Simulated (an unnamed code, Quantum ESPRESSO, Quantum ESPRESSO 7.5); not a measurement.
**Charging H-GaN-H chair, 1 layer**

Wanted: the capacitance of H-GaN-H chair, 1 layer by the effective screening medium.

Method: plane-wave DFT, PBEsol, GBRV ultrasoft pseudopotentials (geometry by the unnamed code with PAW datasets; geometry under PBE), in Quantum ESPRESSO 7.5.

### 1. The structure

The cell holds 4 atoms: 2 H, 1 N and 1 Ga. Its edges and angles: a = 3.184 Å, b = 3.184 Å, c = 19.193 Å, α = 90.0°, β = 90.0°, γ = 120.0°. Vacuum lies along c.

This sheet is a model structure: its symmetry is held, and its stability is not tested here.

### 2. Geometry from the unnamed code

A relaxation in the unnamed code fixes the structure of this slab for the runs on it.

Input file input.yaml:

```yaml
crystal:
  lattice:
    - [3.1845, 0.0, 0.0]
    - [-1.59225, 2.7578578984, 0.0]
    - [0.0, 0.0, 19.1933333333]
  atoms:
    - { symbol: H, position: [0.6666666667, 0.3333333333, 0.4168113928] }
    - { symbol: "N", position: [0.6666666667, 0.3333333333, 0.4699548454] }
    - { symbol: Ga, position: [0.3333333333, 0.6666666667, 0.5034734283] }
    - { symbol: H, position: [0.3333333333, 0.6666666667, 0.5831886072] }
kpoints:
  mp_grid: { grid: [12, 12, 1] }
hamiltonian:
  xc: pbe
scf:
  occupations: { method: fermi_dirac, width: 0.05 }
  convergence: { dr2_threshold: 1.0e-08 }
efield:
  axis: 3
  dipole_correction: true
  ramp_position: 0.97
  ramp_width: 0.04
relax:
  f_tol: 0.01
  cell: { fix: [c, alpha, beta] }
output:
  write_potential: true
  write_density: true
  volumetric_format: npy
```

The run is started by

```bash
$ dft run input.yaml --threads 2 --pin off --max-ram 4096MiB --backend cpu --events-out ev --progress --plain --runs-dir out
```

Numbers of over 12 decimals in the logs are rounded to 6 here.

Output:

```text
Warning: relax.cell: scf.convergence.dr2_threshold = 1e-8 eV is looser than the 4e-10 eV advised for a relaxation that steers and ends on the stress (1e-10 eV for each atom of the cell: 4). What an SCF threshold leaves in a stress goes as its square root, and in the free energy as the threshold itself, and one threshold admits the most on a small cell: [figures from the program's tests cut] Set scf.convergence.dr2_threshold to 4e-10 eV or tighter. The threshold is an SCF's pass mark: one that does not reach it within its budget of iterations ends unconverged, or closes short of it on a stop that the run arms, and scf.convergence.dr2_threshold's page says what that costs each kind of run
Engine: dft, aarch64-unknown-linux-gnu
Pseudopotentials: kind: paw
Pseudopotential: H, paw, valence charge 1, recommended cutoff 420 eV (normal), H.paw
Pseudopotential: N, paw, valence charge 5, recommended cutoff 420 eV (normal), N.paw
Pseudopotential: Ga, paw, valence charge 13, recommended cutoff 420 eV (normal), Ga.paw
Functional definition: PBE
  parameter kappa = 0.804
  parameter beta = 0.066725
  exchange = pbe_x(kappa = kappa, mu = beta*pi^2/3)
  correlation = pbe_c(beta = beta)
Crystal: 4 atoms, lattice volume = 168.564 Å³
Basis set: ecut = 420 eV, 3317 PW (Γ), exchange–correlation on 48×48×270 points (8 copies of the dense FFT grid, shifted against one another)
Bands: 14, of which v1, the nominal top of the filled ones, is band 10 counted from 1 (9 counted from 0)
Symmetry: 6 space group operations
Space group: P3m1 (ITA 156), of the structure as read, at distance tolerance 5.5e-5 Å
k-points: 19 of 144 (time reversal used)
Non-local potential: H, projectors of the file, l = 0: 2, l = 1: 1
Non-local potential: N, projectors of the file, l = 0: 2, l = 1: 2, l = 2: 1
Non-local potential: Ga, projectors of the file, l = 0: 2, l = 1: 2, l = 2: 3, l = 3: 1
PAW form: soft (Blöchl's): semilocal exchange-correlation on the pseudo side does not see the compensation charge
PAW one-centre angular grid: H, 110 points (default); XC on 64 Gauss nodes
PAW one-centre angular grid: N, 110 points (default); XC on 64 Gauss nodes
PAW one-centre angular grid: Ga, 590 points (default); XC on 64 Gauss nodes
Initial density: superposition of atomic densities (neutral atoms: chi_scale 0, normalization atom), corrected by the library's trained network
Initial wavefunctions: pseudopotential atomic-orbital guess
Functional: x = pbe(κ = 0.804, μ = 0.219515), c = pbe(β = 0.066725)
SCF iter   1: F=—  HF=-4199.554158 eV  |F-HF|=—  |Δ(HF+E_count)|=         —  Δρ=1.61e-3  dr2=6.26e-3  ethr=1.77e-3  p=-0.153 e·Å  D=-1.64e-1 V/Å  ΔV_dip=3.15 eV  dr2_dipole=1.49e-3  V_vac-E_F(+/−)=6.19/3.04 eV  ⟨swp⟩=6.9  Hψ=1693  notcnv=0
efield: sawtooth ramp at fractional position 0.9700 (set: `efield.ramp_position`, or a place that a band, a saddle search or an elastic batch's reference lends), width 0.0400; the density the first Hamiltonian is built on has a dipole p = -0.153 e·Å; the dipole correction subtracts the counter field D = -1.64e-1 V/Å, which shifts the + side's vacuum level by +3.15 eV against the − side's; the planar-averaged density in the ramp window peaks in size at 2.4e-5 e/Å³
preconditioner: auto → none  [insulator: Δε(μ)=3.081 eV  Ē_g=15.643 eV  σ=0.050 eV  W_gap=1.00  n_scr=10 (ndim 8)  ℏωp=12.8 eV  f_vac=0.726  D(μ)=0.00/eV (n_scr^D=0)  ε∞_Penn≈1.7]
SCF iter   2: F=—  HF=-4199.555103 eV  |F-HF|=—  |Δ(HF+E_count)|=   9.45e-4  Δρ=9.99e-4  dr2=2.63e-3  ethr=3.13e-5  p=-0.179 e·Å  D=-1.92e-1 V/Å  ΔV_dip=3.69 eV  dr2_dipole=1.23e-5  V_vac-E_F(+/−)=6.45/2.76 eV  ⟨swp⟩=2.2  Hψ=589  notcnv=0
SCF iter   3: F=—  HF=-4199.555351 eV  |F-HF|=—  |Δ(HF+E_count)|=   2.48e-4  Δρ=4.06e-4  dr2=1.02e-3  ethr=1.31e-5  p=-0.177 e·Å  D=-1.90e-1 V/Å  ΔV_dip=3.64 eV  dr2_dipole=3.56e-4  V_vac-E_F(+/−)=6.33/2.70 eV  ⟨swp⟩=2.3  Hψ=450  notcnv=0
SCF iter   4: F=—  HF=-4199.555162 eV  |F-HF|=—  |Δ(HF+E_count)|=   1.89e-4  Δρ=9.19e-5  dr2=1.20e-5  ethr=5.09e-6  p=-0.187 e·Å  D=-2.01e-1 V/Å  ΔV_dip=3.85 eV  dr2_dipole=2.68e-7  V_vac-E_F(+/−)=6.45/2.59 eV  ⟨swp⟩=2.1  Hψ=406  notcnv=0
SCF iter   5: F=—  HF=-4199.555182 eV  |F-HF|=—  |Δ(HF+E_count)|=   1.97e-5  Δρ=3.72e-5  dr2=1.34e-6  ethr=6.02e-8  p=-0.188 e·Å  D=-2.01e-1 V/Å  ΔV_dip=3.87 eV  dr2_dipole=1.71e-10  V_vac-E_F(+/−)=6.46/2.59 eV  ⟨swp⟩=2.0  Hψ=489  notcnv=0
SCF iter   6: F=—  HF=-4199.555175 eV  |F-HF|=—  |Δ(HF+E_count)|=   6.24e-6  Δρ=9.65e-6  dr2=1.15e-7  ethr=6.70e-9  p=-0.188 e·Å  D=-2.02e-1 V/Å  ΔV_dip=3.87 eV  dr2_dipole=5.77e-9  V_vac-E_F(+/−)=6.46/2.59 eV  ⟨swp⟩=2.1  Hψ=454  notcnv=0
SCF iter   7: F=-4199.555176 eV  HF=-4199.555176 eV  |F-HF|=1.23e-8  |Δ(HF+E_count)|=   2.35e-7  Δρ=3.25e-6  dr2=8.60e-9  ethr=5.00e-11  p=-0.188 e·Å  D=-2.02e-1 V/Å  ΔV_dip=3.87 eV  dr2_dipole=1.71e-10  V_vac-E_F(+/−)=6.46/2.59 eV  ⟨swp⟩=7.6  Hψ=1906  notcnv=0
SCF 1 converged in 7 iterations: F = -4199.555176 eV  dr2 = 8.60e-9
  greatest PAW one-centre occupation: 0.995 electrons in one spin orbital (limit 2), on the Ga atom at site 2 (counted from 0), in its partial waves of l = 2
relax step   1: F+E_penalty+E_count = -4199.55517573 eV  Δ(F+E_penalty+E_count) = +0.000e0 eV  max|allowed force component| = 9.738e-1 eV/Å  Δτ_max = 0.0000 Å  P = +1.505 GPa  Ω = 168.564 Å³  fix = [c, alpha, beta]  reactions: c +1.618 GPa  (7 SCF iters, accepted)
Crystal: 4 atoms, lattice volume = 168.616 Å³
Initial density: handed on by an earlier stage of this run
Initial wavefunctions: those handed on with the density
iter 1 solved again at ethr=2.96e-4 eV; its pass at ethr=3.10e-3 eV (dr2=5.93e-2 eV) is discarded
SCF iter   1: F=—  HF=-4199.631391 eV  |F-HF|=—  |Δ(HF+E_count)|=         —  Δρ=5.28e-3  dr2=5.88e-2  ethr=2.96e-4  p=-0.188 e·Å  D=-2.01e-1 V/Å  ΔV_dip=3.87 eV  dr2_dipole=7.09e-3  V_vac-E_F(+/−)=6.36/2.49 eV  ⟨swp⟩=1.1  Hψ=1850  notcnv=0
efield: sawtooth ramp at fractional position 0.9700 (set: `efield.ramp_position`, or a place that a band, a saddle search or an elastic batch's reference lends), width 0.0400; the density the first Hamiltonian is built on has a dipole p = -0.188 e·Å; the dipole correction subtracts the counter field D = -2.01e-1 V/Å, which shifts the + side's vacuum level by +3.87 eV against the − side's; the planar-averaged density in the ramp window peaks in size at 8.8e-6 e/Å³
preconditioner: auto → none  [insulator: Δε(μ)=2.812 eV  Ē_g=15.309 eV  σ=0.050 eV  W_gap=1.00  n_scr=10 (ndim 8)  ℏωp=12.8 eV  f_vac=0.721  D(μ)=0.00/eV (n_scr^D=0)  ε∞_Penn≈1.7]
[...]
SCF iter   7: F=-4199.622038 eV  HF=-4199.622038 eV  |F-HF|=6.68e-10  |Δ(HF+E_count)|=   3.94e-8  Δρ=1.84e-6  dr2=3.32e-9  ethr=5.00e-11  p=-0.163 e·Å  D=-1.72e-1 V/Å  ΔV_dip=3.31 eV  dr2_dipole=2.83e-11  V_vac-E_F(+/−)=5.93/2.62 eV  ⟨swp⟩=8.5  Hψ=1658  notcnv=0
SCF 3 converged in 7 iterations: F = -4199.622038 eV  dr2 = 3.32e-9
relax step   3: F+E_penalty+E_count = -4199.62203846 eV  Δ(F+E_penalty+E_count) = -6.512e-3 eV  max|allowed force component| = 2.585e-2 eV/Å  Δτ_max = 0.0017 Å  P = +0.147 GPa  Ω = 171.389 Å³  energy of the carried Pulay correction = -1.671e-3 eV  fix = [c, alpha, beta]  reactions: c +0.011 GPa  (7 SCF iters, accepted)
[...]
relax step   4: F+E_penalty+E_count = -4199.62214862 eV  Δ(F+E_penalty+E_count) = -1.102e-4 eV  max|allowed force component| = 4.325e-3 eV/Å  Δτ_max = 0.0015 Å  P = +0.007 GPa  Ω = 172.610 Å³  energy of the carried Pulay correction = -2.384e-3 eV  fix = [c, alpha, beta]  reactions: c +0.002 GPa  (6 SCF iters, accepted)
Initial wavefunctions: pseudopotential atomic-orbital guess (no wavefunctions were taken with the density)
iter 1 solved again at ethr=8.28e-8 eV; its pass at ethr=3.10e-3 eV (dr2=1.66e-5 eV) is discarded
SCF iter   1: F=—  HF=-4199.621419 eV  |F-HF|=—  |Δ(HF+E_count)|=         —  Δρ=1.88e-4  dr2=2.37e-6  ethr=8.28e-8  p=-0.164 e·Å  D=-1.72e-1 V/Å  ΔV_dip=3.30 eV  dr2_dipole=1.18e-8  V_vac-E_F(+/−)=5.96/2.66 eV  ⟨swp⟩=3.7  Hψ=2439  notcnv=0
efield: sawtooth ramp at fractional position 0.9700 (set: `efield.ramp_position`, or a place that a band, a saddle search or an elastic batch's reference lends), width 0.0400; the density the first Hamiltonian is built on has a dipole p = -0.164 e·Å; the dipole correction subtracts the counter field D = -1.72e-1 V/Å, which shifts the + side's vacuum level by +3.30 eV against the − side's; the planar-averaged density in the ramp window peaks in size at 8.5e-6 e/Å³
preconditioner: auto → none  [insulator: Δε(μ)=2.957 eV  Ē_g=15.302 eV  σ=0.050 eV  W_gap=1.00  n_scr=10 (ndim 8)  ℏωp=12.6 eV  f_vac=0.724  D(μ)=0.00/eV (n_scr^D=0)  ε∞_Penn≈1.7]
SCF iter   2: F=—  HF=-4199.623658 eV  |F-HF|=—  |Δ(HF+E_count)|=   2.24e-3  Δρ=9.41e-5  dr2=8.15e-7  ethr=1.19e-8  p=-0.164 e·Å  D=-1.72e-1 V/Å  ΔV_dip=3.29 eV  dr2_dipole=2.59e-8  V_vac-E_F(+/−)=5.95/2.65 eV  ⟨swp⟩=2.6  Hψ=534  notcnv=0
SCF iter   3: F=—  HF=-4199.624689 eV  |F-HF|=—  |Δ(HF+E_count)|=   1.03e-3  Δρ=3.28e-5  dr2=5.27e-7  ethr=4.07e-9  p=-0.164 e·Å  D=-1.72e-1 V/Å  ΔV_dip=3.30 eV  dr2_dipole=6.94e-8  V_vac-E_F(+/−)=5.95/2.65 eV  ⟨swp⟩=2.9  Hψ=521  notcnv=0
SCF iter   4: F=—  HF=-4199.624908 eV  |F-HF|=—  |Δ(HF+E_count)|=   2.19e-4  Δρ=5.99e-6  dr2=3.03e-8  ethr=2.63e-9  p=-0.164 e·Å  D=-1.72e-1 V/Å  ΔV_dip=3.29 eV  dr2_dipole=4.97e-9  V_vac-E_F(+/−)=5.94/2.65 eV  ⟨swp⟩=2.8  Hψ=505  notcnv=0
iter 5 met the thresholds in force, and the SCF goes on: an eigenvalue changes by 11.30 meV, over its tolerance of 3.16 meV (output.eigenvalues, Limitations)
SCF iter   5: F=-4199.624925 eV  HF=-4199.624924 eV  |F-HF|=1.45e-6  |Δ(HF+E_count)|=   1.57e-5  Δρ=1.46e-6  dr2=1.20e-9  ethr=5.00e-11  p=-0.164 e·Å  D=-1.72e-1 V/Å  ΔV_dip=3.30 eV  dr2_dipole=3.18e-11  V_vac-E_F(+/−)=5.94/2.65 eV  ⟨swp⟩=13.4  Hψ=2095  notcnv=0
iter 6 met the thresholds in force, and the SCF goes on: an eigenvalue changes by 3.90 meV, over its tolerance of 3.16 meV (output.eigenvalues, Limitations)
SCF iter   6: F=-4199.624925 eV  HF=-4199.624925 eV  |F-HF|=3.01e-7  |Δ(HF+E_count)|=   1.15e-6  Δρ=4.81e-7  dr2=1.43e-10  ethr=5.99e-12  p=-0.164 e·Å  D=-1.72e-1 V/Å  ΔV_dip=3.30 eV  dr2_dipole=4.52e-12  V_vac-E_F(+/−)=5.94/2.65 eV  ⟨swp⟩=7.1  Hψ=1819  notcnv=0
Mixer restart at iter 6: flushing history
SCF iter   7: F=-4199.624925 eV  HF=-4199.624925 eV  |F-HF|=2.16e-10  |Δ(HF+E_count)|=   3.01e-7  Δρ=2.66e-7  dr2=1.68e-10  ethr=1.00e-12  p=-0.164 e·Å  D=-1.72e-1 V/Å  ΔV_dip=3.30 eV  dr2_dipole=1.87e-11  V_vac-E_F(+/−)=5.94/2.65 eV  ⟨swp⟩=6.4  Hψ=1701  notcnv=0
SCF 5 converged in 7 iterations: F = -4199.624925 eV  dr2 = 1.68e-10
relax step   5: F+E_penalty+E_count = -4199.62492514 eV  Δ(F+E_penalty+E_count) = -2.777e-3 eV  max|allowed force component| = 3.574e-3 eV/Å  Δτ_max = 0.0000 Å  P = +0.027 GPa  Ω = 172.610 Å³  fix = [c, alpha, beta]  reactions: c +0.004 GPa  stress off target by 3.84e-2 GPa on what of the cell is left free  SCF on the basis re-selected at this cell (its energy is not comparable with the rows above)  (7 SCF iters)
basis re-selected at this cell: Δ(F+E_penalty+E_count) = -2.777e-3 eV, ΔP = +0.020 GPa vs the last step (what re-selecting the basis moved, of the pressure what is left beyond the Pulay correction that the steps carried, after the strain that the cell walked since its last selection, with what the two solves' SCF thresholds leave and, on support functions, any second-order correction that the steps lacked; it is no m [...]
SCF converged after 7 iterations
an eigenvalue changed by more than its tolerance at an iteration that met the thresholds in force, so the SCF went on 2 times, its first undamped step at iteration 6: the last check found none over its tolerance
Free energy (F): -4199.624925 eV
Harris-Foulkes:  -4199.624925 eV  (|F-HF|=2.16e-10)
Internal energy: -4199.624925 eV  (E = F + TS)
E sigma→0 (E₀):  -4199.624925 eV
Fermi energy:    -2.115743 eV
Dipole field:    D = -0.171674 V/Å  (p = -0.163760 e·Å, saw-weighted, corrected)
Work function:   Φ+ = 5.9435 eV   Φ− = 2.6485 eV
Levels:          The Fermi level and band energies are counted from a zero that moves with the ramp; work functions are not
--- Per-component energies (eV) ---
  E_band       = -248.638555
  E_kinetic    = 273.378688
  E_local      = -11878.455608  (includes V_loc(G=0)·N_el)
  E_nonlocal   = 475.664381
  E_hartree    = 5736.053936
  E_xc         = -146.052501
  E_vxc        = -156.163922  (∫ρ·V_xc dr)
  E_paw        = -2119.589339  (= ΣΔE_a)
  E_vpaw       = -435.549111  (= ΣTr[D̂ρ^β])
  E_aug_tail   = -0.002501  (compensation charges beyond the density's cutoff)
  E_efield     = 0.014057  (sawtooth field / dipole correction)
  E_vefield    = 0.381735  (∫n·V_field dr)
  E_ewald      = 3459.363963
  E_smearing   = -0.000000  (= −TS)
  E_closure    = -0.000000  (closes the sum)
  Σ components = -4199.624925   (vs F -4199.624925, Δ=0.00e0)
--- Forces (eV/Å), atoms counted from 1 ---
  atom   1  H      0.00000000     0.00000000    -0.00356842
  atom   2  N     -0.00000000     0.00000000     0.00110987
  atom   3  Ga     0.00000000     0.00000000     0.00320421
  atom   4  H      0.00000000    -0.00000000    -0.00072465
  max |Σ_I F_I| component: 2.10e-5 eV/Å
--- Stress (GPa, compression-positive) ---
        0.038434       0.000000      -0.000000
        0.000000       0.038434      -0.000000
       -0.000000      -0.000000       0.003766
  P = ⅓ Tr σ = 0.0269 GPa (0.269 kbar)
--- Band table (eV; the first three rows and the last of 19) ---
  k-point 0: bands = [... 6 lower, -10.2326, -5.3208, -3.6329, -3.6329, -0.6504, 0.7742, 1.6068, 3.0163]
  k-point 1: bands = [... 6 lower, -10.1741, -5.3089, -4.0492, -3.7247, -0.4195, 0.9984, 1.7872, 3.1209]
  k-point 2: bands = [... 6 lower, -10.0081, -5.4947, -4.7152, -3.9657, 0.0515, 1.5273, 2.2870, 3.4204]
  k-point 18: bands = [... 6 lower, -8.6234, -8.1042, -6.8189, -4.1727, 2.9129, 3.7786, 4.9437, 5.0500]
--- Relaxed structure (4 steps of the walk, 4 accepted, 1 SCFs on fresh bases) ---
  F+E_penalty+E_count = -4199.62492514 eV   max|allowed force component| = 3.574e-3 eV/Å   (the final SCF, on the basis selected at the relaxed cell)
  cell:  # Å, volume = 172.6096 Å³
    - [3.222493, 0, 0]
    - [-1.611246, 2.790761, 0]
    - [0, 0, 19.1933333333]
  atoms:
    - { symbol: H, position: [0.666667, 0.333333, 0.414447] }
    - { symbol: N, position: [0.666667, 0.333333, 0.467841] }
    - { symbol: Ga, position: [0.333333, 0.666667, 0.505211] }
    - { symbol: H, position: [0.333333, 0.666667, 0.585930] }
```

Elapsed: 11 s, on 2 threads of Arm Neoverse V2, shared host; peak memory 0.39 GiB; 20 s of CPU time.

Step by step:

```csv
step,energy less that of the first step (eV),largest force component (eV/Å),pressure (GPa),volume (Å³)
1,0.0000,0.9738,1.51,168.56
2,-0.0603,0.1635,0.53,168.62
3,-0.0669,0.0258,0.15,171.39
4,-0.0670,0.0043,0.01,172.61
5*,-0.0697,0.0036,0.03,172.61
```

Relaxation steps marked * repeat the geometry before them on a plane-wave basis chosen anew for their cell, so energy and pressure can jump there.

Forces are held to the 6 operations that the run works with; a distortion that breaks them can't arise in this run.

```csv
cell as run,before,after,change
a (Å),3.184,3.222,+1.2 %
b (Å),3.184,3.222,+1.2 %
```

The atoms that moved most (Å, along periodic axes as changes of fractional coordinates times the final cell, across vacuum about the mean position):

```csv
atom,dx,dy,dz,length
H4,0.000,0.000,0.053,0.053
H1,0.000,0.000,-0.045,0.045
N2,0.000,0.000,-0.041,0.041
Ga3,0.000,0.000,0.033,0.033
```

Final coordinates:

```xyz
4
Lattice="3.2225 0.0000 0.0000 -1.6112 2.7908 0.0000 0.0000 0.0000 19.1933" Properties=species:S:1:pos:R:3
H     1.6112    0.9303    7.9546
N     1.6112    0.9303    8.9794
Ga    0.0000    1.8605    9.6967
H     0.0000    1.8605   11.2459
```

Numbers from this step:

- free energy: -4199.6249 eV
- Fermi energy: -2.116 eV
- gap by band count: 2.983 eV
- symmetry operations: 6
- dipole along the normal: -0.1638 e·Å
- vacuum level at the upper face over a Fermi level inside the gap: 5.944 eV
- vacuum level at the lower face over a Fermi level inside the gap: 2.649 eV

(Continued in part 2 of 5.)

[Logs are printed without paths, hosts, clocks, repeated set-up lines and the standing remarks that a program may print on its own settings, such as how far it seeks lower states.]

[Hosts, paths, dates, database ids (printed as entryN), source tags and the programs' standing remarks are cut or masked in the printed files.]

[Maps of the electrostatic potential energy from the unnamed code leave out the sawtooth potential of an applied field or a dipole correction, so their vacuum need not be flat; planar profiles and work functions include it.]
